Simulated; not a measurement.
### C(110) slab, H on both faces (210 atoms): geometry optimisation

The cell holds 210 atoms: 150 C and 60 H. Its edges and angles: a = 12.611 Å, b = 10.701 Å, c = 16.824 Å, α = 90.0°, β = 90.0°, γ = 90.0°. It derives from C (diamond-structure). diamond-structure C (a = 3.567 A), (110) slab of 5 atomic planes, 5 x 3 surface cells, H on the broken bonds of both faces, 10 A of vacuum; displaced by a Gaussian of 0.02 A; then relaxed. Regions: slab, 150 atoms (150 C); hydrogen, 60 atoms (60 H). Vacuum lies along c.

```
method                                           : Kohn-Sham DFT, PBE+D3(BJ), PAW (set soft_2), plane waves
program                                          : unnamed code
settings of one run                              : cutoff 420 eV, 1×1×1 k-mesh, Fermi-Dirac occupations, smearing width 0.025 eV, threads 4, repeats 1×1×1
cost                                             : 4 runs, 8.5 min in all on 4 threads of Arm Neoverse N1, shared host (the runs of this entry)
notes                                            : One k-point samples the zone, so gaps and level spacings can miss the band edges. The program’s warnings: xc potential rough in thin density.
energy change in the relaxation                  : -27.65 meV/atom
r.m.s. displacement                              : 0.048 Å
largest displacement                             : 0.095 Å
free energy per atom                             : -183.8681 eV/atom
r.m.s. force component                           : 0.00743 eV/Å
spacing of highest filled and lowest empty level : 2.209 eV
potential in mid-vacuum, over the Fermi level    : 2.195 eV
wall time of the 4 DFT runs                      : 8.5 min
```

Relaxation lowers the energy by 27.7 meV/atom and moves atoms by 0.048 Å r.m.s.; the r.m.s. force component goes from 1.00 to 0.0074 eV/Å, and the gap from 2.11 to 2.21 eV. By the final cutoffs no bond was broken or made. From the first step to the last the energy fell by 5.807 eV, and the largest move was 0.09 Å (H207, with 1 other atom within 2 % of it).

[Logs are printed without paths, hosts, clocks, repeated set-up lines and the standing remarks that a program may print on its own settings, such as how far it seeks lower states.]

[Hosts, paths, dates, database ids (printed as entryN), source tags and the programs' standing remarks are cut or masked in the printed files.]
